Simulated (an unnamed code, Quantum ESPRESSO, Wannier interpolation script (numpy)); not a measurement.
**free-standing triangular Ni monolayer, spacing 2.778 A: anisotropy of the anomalous Hall effect**

Aim: see how the Hall vector of free-standing triangular Ni monolayer, spacing 2.778 A follows the direction of the moments.

Calculated with the unnamed code; PBE, plane waves, spinors with spin–orbit coupling; Wannier interpolation.

### Step 1. The structure

The cell holds 1 atom: 1 Ni. Its edges and angles: a = 2.778 Å, b = 2.778 Å, c = 14.000 Å, α = 90.0°, β = 90.0°, γ = 120.0°. model lattice. Vacuum lies along c.

 

### Step 2. Self-consistent run, the unnamed code

Without spin–orbit coupling the anomalous Hall conductivity of a collinear magnet vanishes, so the run uses two-component states. It also sets the energy scale for the windows of the Wannier step. With the coupling on, the direction of the moments lowers the symmetry and decides which components may be finite. A path through the zone is solved too, as a test for the model.

Starting order: parallel moments, majority spin along (0.00, 0.00, 1.00).

input.yaml

```yaml
crystal:
  lattice:
    - [2.778, 0.0, 0.0]
    - [-1.389, 2.405819, 0.0]
    - [0.0, 0.0, 14.0]
  atoms:
    - { symbol: Ni, position: [0.0, 0.0, 0.5], spin: 1.0, spin_axis: [0.0, 0.0, 1.0] }
kpoints:
  mp_grid: { grid: [9, 9, 1] }
  band_path:
    path:
      - [0.0, 0.0, 0.0]
      - [0.4999999666, 4.45e-08, 0.0]
      - [0.3333333111, 0.3333334001, 0.0]
      - [0.0, 0.0, 0.0]
    npoints: 15
scf:
  occupations: { method: fermi_dirac, width: 0.05 }
  n_extra_bands: 10
  max_iter: 120
hamiltonian:
  xc: pbe
  pseudopotentials: { kind: nc_fr }
magnetization:
  noncollinear: true
  spin_orbit: true
basis:
  ecutwfc: 1070.0
output:
  write_bands: true
  eigenvalues: true
checkpoint:
  write: ck
```

Command:

```
dft run input.yaml --threads 2 --pin off --max-ram 6144MiB --backend cpu --events-out ev --progress --plain --runs-dir out
```

Numbers of over 12 decimals in the logs are rounded to 6 here.

Log:

```text
Warning: basis.ecutwfc = 1070 eV is below the records' recommended 1333.357926 eV, and the density's cutoff is lower with it unless basis.ecutrho_ratio is high enough to keep the records' density cutoff: compare with a run at a higher cutoff
scf.n_extra_bands = 10 over 18 filled bands (N_el = 18.0): the run solves 28 bands
Engine: dft, aarch64-unknown-linux-gnu
Pseudopotentials: kind: nc_fr
[...]
k-point 0: bands = [... 14 lower, -3.4074, -3.0863, -3.0851, -2.9238, -2.0612, -1.9720, -0.8639, -0.7654, ... 6 higher]
  k-point 1: bands = [... 14 lower, -3.4570, -3.1143, -3.0225, -2.8649, -2.3121, -2.0313, -0.3165, -0.3104, ... 6 higher]
  k-point 2: bands = [... 14 lower, -3.3827, -3.2229, -2.8563, -2.7015, -2.5933, -2.0895, 0.8500, 0.8987, ... 6 higher]
  k-point 11: bands = [... 14 lower, -3.1841, -2.7532, -2.7208, -2.5315, 3.1698, 3.2150, 3.2816, 3.3109, ... 6 higher]
[key lines of the parts left out:]
SCF converged after 14 iterations
Magnetization: |M| = 0.8992 μB,  M = (-0.0000, -0.0000, +0.8992) μB
Free energy (F): -4563.222978 eV
Fermi energy:    -2.269730 eV
```

The job ended after 41 s (2 threads of Arm Neoverse V1, shared host; peak memory 0.8 GiB; 81 s of CPU time).

This step gave:

```
Fermi energy  : -2.270 eV
magnetization : 0.8992 μB
```

The run ends ferromagnetic, in the typed pattern.

The cutoff lies under the one recommended for these potentials, to save time; total energies need not be converged at it.

### Step 3. Overlaps and projections

Hall sums need up to millions of k-points, far too many to solve directly. Wannier functions carry the Hamiltonian from a coarse mesh to any point. States in the frozen window are kept exactly on the mesh, and the wide outer window gives the s and p orbitals states to project on.

Trial orbitals: Ni 4s, Ni 4p and Ni 3d (18 spinor functions). The windows are counted from the Fermi energy of the run before: outer to 38.0 eV above it, frozen to 3.0 eV.

input.yaml, the sections that differ from step 2:

```yaml
kpoints:
  mp_grid: { grid: [9, 9, 1] }
checkpoint:
  read: ck
  post_process_only: true
output:
  wannier:
    kmesh: [6, 6, 1]
    projections:
      - { species: Ni, l: s, shell: 4 }
      - { species: Ni, l: p, shell: 4 }
      - { species: Ni, l: d, shell: 3 }
    seedname: w
    disentanglement:
      window: [-6.82, 35.73]
      frozen_window: [-6.82, 0.73]
      conv_tol: 1.0e-07
      mix: 1.0
    minimise: true
    conv_tol: 1.0e-05
    max_iter: 1500
    write_tb: true
    ahc: { kmesh: [18, 18, 1], sigma_tolerance_s_per_cm: 25.0 }
# crystal, scf, hamiltonian, magnetization, basis: as in step 2
```

Log:

```text
[...]
Ni: the file doesn't list 4p, so it is added from the neutral free atom
[...]
Crystal: 1 atoms, lattice volume = 93.567 Å³
Basis set: ecut = 1070 eV, 7497 PW (Γ)
Bands: 28, of which v1, the nominal top of the filled ones, is band 18 counted from 1 (17 counted from 0)
Symmetry: 12 space group operations + 12 with time reversal
[...]
k-points: 12 of 81 (time reversal used)
[...]
Wannier search: line search 1 of at most 1500: gauge-dependent spread (as the search counts it) 7.7683277 Å², largest recent change 2.5e0 Å² and fall left 3.6e-2 Å² against conv_tol 1.0e-5 Å², 0 stops escaped
WARN: <dir> by an estimate from the overlaps, the levels of the selected subspace lie 0.029 eV from the frozen bands on average, midway between mesh points. Up to 0.02 eV counts as a good interpolation. More projections, another frozen window or a finer output.wannier.kmesh can bring them closer
[key lines of the parts left out:]
Magnetization: |M| = 0.8992 μB,  M = (+0.0000, +0.0000, +0.8992) μB
Free energy (F): -4563.222978 eV
Fermi energy:    -2.269730 eV
```

Run time: 5.1 min. Hardware: 2 threads; peak memory 2.3 GiB; 10 min of CPU time.

Numbers from this step:

| Property | Result |
| --- | --- |
| gauge-invariant spread | 12.28 Å² |
| total spread | 15.83 Å² |
| line searches of the spread | 67 |
| subspace iterations | 41 |
| mean miss of frozen states between mesh points | 0.02854 eV |

### Step 4. Berry-phase sums

Now the model is summed over the zone. Several meshes show the convergence; the finer ones use the symmetry of the state to skip equivalent points.

A script picks the subspace from the projections, lowers the spread by a short descent, and takes spin and orbital operators from the orthonormalised projections. Pairs of states closer than 0.02 eV are damped in the spin and orbital sums (the key broadening serves the optics alone). Meshes are rounded to multiples of the Wannier mesh, and the results are averaged over the point group, which imposes its zeros and equalities. The tops of the windows are set anew from the energies on the Wannier mesh. The key l_leaves_out drops the listed p shells from the orbital operator. The cell holds 14.0 Å along the normal, vacuum included. Logs give S/cm of that cell; tables and results give the sheet's conductance, and components with a current or field along the normal have no meaning. The axis is that of the majority spin, which the programs print as a positive magnetization.

berry.in

```
seed = w
model = projections
fermi_energy = -2.26973
temperature = 100
threads = 2
electrons = 10
moments = 0.000 -0.000 0.933
meshes = 66 66 1  144 144 1  216 216 1
reduce_mesh = true
outer_window = -6.82 34.87
frozen_window = -6.82 0.73
subspace_iterations = 15
spread_steps = 150
start = atomic
l_leaves_out = 2  # p shells of the metals
broadening = 0.05
plane = -0.5 -0.5 -0.0  1 0 0  0 1 0
plane_points = 61
node_window = 0.2
node_mesh = 14
tight_binding_limit = true
bands_file = bands.tsv
path = 0 0 0  0.49999997 4.45e-08 0  0.33333331 0.3333334 0  0 0 0
check_window = 1.5
```

Command:

```
python berry.py berry.in
```

Log:

```text
Wannier interpolation of Berry-phase quantities

 bands 128, functions 18, k-points 36 (6 6 1), neighbours 8
 states in the outer window: 88 to 119; frozen: 10 to 14
 subspace: Omega_I = 12.2240 A^2 after 15 iterations; least singular value of the projections 1.54e-01; spread descent 43 steps; share on the trial orbitals 0.9600
 total spread 19.8798 A^2
   n      centre (A)                     spread (A^2)
   1    0.0000    0.0000    7.0000     1.7062
   2    0.0000    0.0000    6.9999     1.7261
   3    0.0000    0.0000    7.0000     2.4232
   4    0.0000    0.0000    7.0001     2.4469
   5    0.0000    0.0000    7.0000     1.7366
   6    0.0000    0.0000    7.0000     1.7623
[...]
sums are averaged over 24 operations of the point group (12 with time reversal)
 Fermi level of the model for 10 electrons at 100 K: -2.2592 eV (+11 meV from the typed one)

 bands on the path within 1.5 eV of the Fermi level: miss against the run's own, r.m.s. 13.2 meV, largest 198 meV (708 levels)
 model ready after 5 s

 anomalous Hall conductivity at the Fermi level (S/cm)
   mesh            T = 0: yz          zx          xy    |  T: yz          zx          xy       seconds   points summed
   66   66    1          0.0         0.0       258.0  |         0.0         0.0       281.4       1.3      4356
  144  144    1          0.0         0.0       268.0  |         0.0         0.0       287.5       0.7      2196
  216  216    1          0.0         0.0       270.0  |         0.0         0.0       289.0       1.4      4572
 mesh 66 66 1: spin Hall z:xy x:yz y:zx     101.5       1.5       4.0; orbital     623.3    -190.5    -122.6; Nernst   0.000   0.000  -1.122
 mesh 144 144 1: spin Hall z:xy x:yz y:zx     105.3       1.5       4.0; orbital     622.8    -190.4    -118.3; Nernst   0.000   0.000  -0.928
 mesh 216 216 1: spin Hall z:xy x:yz y:zx     106.1       1.5       4.0; orbital     621.7    -190.4    -116.8; Nernst   0.000   0.000  -0.989
 without the off-diagonal position elements, mesh 144 144 1, at T:         0.0         0.0       290.8
 largest part removed by the averaging on the shifted mesh 66 66 1 (noise of model and mesh): ahc 0, shc 6, ohc 19

 at the Fermi level, T = 100 K: states below 10.000, density of states 2.769 /eV a cell
 anomalous Nernst conductivity yz zx xy (A/(m K)):     0.000     0.000    -0.989
 plasma energies xx yy zz (eV):    2.775    2.775    0.000
 spin moment of the model (muB):    0.000    0.000    0.941
 orbital moment about the atoms (muB):   0.0000   0.0000   0.1376
 spin Hall conductivity ((hbar/e) S/cm); rows current, columns field
   x         0.0        0.0        0.0
             0.0        0.0        1.5
             0.0       -4.0        0.0
   y         0.0        0.0       -1.5
             0.0        0.0        0.0
             4.0        0.0        0.0
   z         0.0      106.1        0.0
          -106.1        0.0        0.0
             0.0        0.0        0.0
 orbital (atom-centred) Hall conductivity ((hbar/e) S/cm); rows current, columns field
   x         0.0        0.0        0.0
             0.0        0.0     -190.4
             0.0      116.8        0.0
   y         0.0        0.0      190.4
             0.0        0.0        0.0
          -116.8        0.0        0.0
   z         0.0      621.7        0.0
          -621.7        0.0        0.0
             0.0        0.0        0.0
[...]
curvature map on 61 x 61 points: largest |Omega| x y z (A^2)        0.0        0.0      485.6

 touching points of neighbouring bands within 0.2 eV: 15 found (0 s; the search isn't exhaustive)
    k (fractional)              lower band  E-EF (eV)  Chern number
  -0.4804  -0.4242   0.0000        9      -0.003 line or unresolved
  -0.4205  -0.4861   0.0000        9       0.000 line or unresolved
  -0.4895   0.0825   0.0000        9       0.017 line or unresolved
   0.0795  -0.4838   0.0000        9       0.021 line or unresolved
  -0.1426  -0.1928   0.0000       11       0.075 line or unresolved
  -0.1985  -0.1373   0.0000       11       0.076 line or unresolved
   0.3047  -0.3519   0.0000       11       0.099 line or unresolved
  -0.3522   0.3064   0.0000       11       0.099 line or unresolved
  -0.3428   0.0883   0.0000       11       0.089 line or unresolved
   0.0854  -0.3434   0.0000       11       0.090 line or unresolved
  -0.2505  -0.0917   0.0000       11       0.088 line or unresolved
  -0.0912  -0.2511   0.0000       11       0.088 line or unresolved
   0.4581   0.4415   0.0000        9      -0.012 line or unresolved
  -0.0730  -0.3992   0.0000        9       0.030 line or unresolved
  -0.4028  -0.0777   0.0000        9       0.024 line or unresolved

 done after 10 s
```

It took 10 s on 2 threads; peak memory 0.39 GiB.

The model follows the run's bands within 1.5 eV of the Fermi energy to 13 meV r.m.s. and 198 meV at worst, inside the 50 and 400 meV that were set as limits.

On the meshes from coarse to fine the Hall conductance at 100 K reads 1.017, 1.039 and 1.044 e²/h. The last step changes it by under 1 %, so at the Fermi energy the sum has settled for this model.

On the meshes from coarse to fine the spin Hall component z:xy at 100 K reads 0.367, 0.381 and 0.383 (hbar/e) e²/h. The last step changes it by under 1 %, so at the Fermi energy the sum has settled for this model.

T = 100 K, mesh [216, 216, 1]. Anomalous Hall conductivity, xy against shift of the Fermi energy, zero at the neutral filling:

```csv
shift of the Fermi energy (eV),"anomalous Hall conductivity, xy (e²/h)"
-1.50,-0.728
-1.40,-1.57
-1.30,-2.90
-1.20,-2.56
-1.10,-0.877
-1.00,-1.60
-0.90,-0.528
-0.80,-1.11
-0.65,-3.00
-0.55,-0.872
-0.45,-0.76
-0.35,0.184
-0.25,0.964
-0.15,0.371
-0.05,0.641
0.00,1.04
0.05,2.25
0.15,2.84
0.25,1.32
0.35,0.524
0.45,0.332
0.55,0.234
0.65,0.175
0.80,0.12
0.90,0.096
1.00,0.079
1.10,0.066
1.20,0.055
1.30,0.047
1.40,0.04
1.50,0.038
```

T = 100 K, mesh [216, 216, 1]. The spin Hall conductivity, z:xy by shift of the Fermi energy, zero at the neutral filling:

```csv
shift of the Fermi energy (eV),"spin Hall conductivity, z:xy ((hbar/e) e²/h)"
-1.50,-0.549
-1.35,-0.194
-1.20,-0.233
-1.05,0.678
-0.95,0.645
-0.80,-0.461
-0.65,0.461
-0.50,-0.207
-0.35,0.246
-0.20,0.285
-0.05,0.371
0.00,0.383
0.05,0.343
0.20,1.06
0.35,0.295
0.50,0.175
0.65,0.123
0.80,0.092
0.95,0.073
1.05,0.063
1.20,0.052
1.35,0.043
1.50,0.038
```

### Step 5. Self-consistent run, the unnamed code

The moments are set along another axis, and the chain is run anew.

Starting order: parallel moments, majority spin along (1.00, 0.00, 0.00).

input.yaml, the sections that differ from step 3:

```yaml
crystal:
  lattice:
    - [2.778, 0.0, 0.0]
    - [-1.389, 2.405819, 0.0]
    - [0.0, 0.0, 14.0]
  atoms:
    - { symbol: Ni, position: [0.0, 0.0, 0.5], spin: 1.0, spin_axis: [1.0, 0.0, 0.0] }
kpoints:
  mp_grid: { grid: [9, 9, 1] }
  band_path:
    path:
      - [0.0, 0.0, 0.0]
      - [0.4999999666, 4.45e-08, 0.0]
      - [0.3333333111, 0.3333334001, 0.0]
      - [0.0, 0.0, 0.0]
    npoints: 15
output:
  write_bands: true
  eigenvalues: true
checkpoint:
  write: ck
# scf, hamiltonian, magnetization, basis: as in step 3
```

Command:

```
dft run input.yaml --threads 2 --pin off --max-ram 6144MiB --backend cpu --events-out ev --progress --plain --runs-dir out
```

Log:

```text
[...]
Crystal: 1 atoms, lattice volume = 93.567 Å³
Basis set: ecut = 1070 eV, 7497 PW (Γ)
Bands: 28, of which v1, the nominal top of the filled ones, is band 18 counted from 1 (17 counted from 0)
Symmetry: 4 space group operations + 4 with time reversal
[...]
k-points: 25 of 81
Projection manifold: j_resolved (fully-relativistic pseudo-atomic orbitals)
[...]
k-point 0: bands = [... 14 lower, -3.3969, -3.0860, -2.9986, -2.9974, -2.0203, -2.0114, -0.8620, -0.7656, ... 6 higher]
  k-point 1: bands = [... 14 lower, -3.4583, -3.0743, -3.0214, -2.8891, -2.3081, -2.0320, -0.3164, -0.3094, ... 6 higher]
  k-point 2: bands = [... 14 lower, -3.3699, -3.1933, -2.8753, -2.6842, -2.5989, -2.0854, 0.8504, 0.8998, ... 6 higher]
  k-point 24: bands = [... 14 lower, -3.2116, -2.9197, -2.5934, -2.3372, -1.6081, -1.1639, 3.5599, 3.5847, ... 6 higher]
[key lines of the parts left out:]
SCF converged after 16 iterations
Magnetization: |M| = 0.9043 μB,  M = (+0.9043, -0.0000, +0.0000) μB
Free energy (F): -4563.223936 eV
Fermi energy:    -2.268665 eV
```

Run time: 63 s. Hardware: 2 threads; peak memory 0.92 GiB.

Read from the output:

```
Fermi energy  : -2.269 eV
magnetization : 0.9043 μB
```

The run ends ferromagnetic, in the typed pattern.

(Continued in part 2 of 2.)

[Logs and program files are shortened in this print: banners, set-up blocks, solver, clock and traceback lines can be left out without a mark of their own.]

[Logs are printed without paths, hosts, clocks, repeated set-up lines and the standing remarks that a program may print on its own settings, such as how far it seeks lower states.]

[Hosts, paths, dates, database ids (printed as entryN), source tags and the programs' standing remarks are cut or masked in the printed files.]

[Where a cell is said to come from a database of computed structures, the database is the Materials Project.]

[Lattice constants of own cells that a recipe calls measured were typed without a cited source.]

[This study's Quantum ESPRESSO runs used version 7.5.]
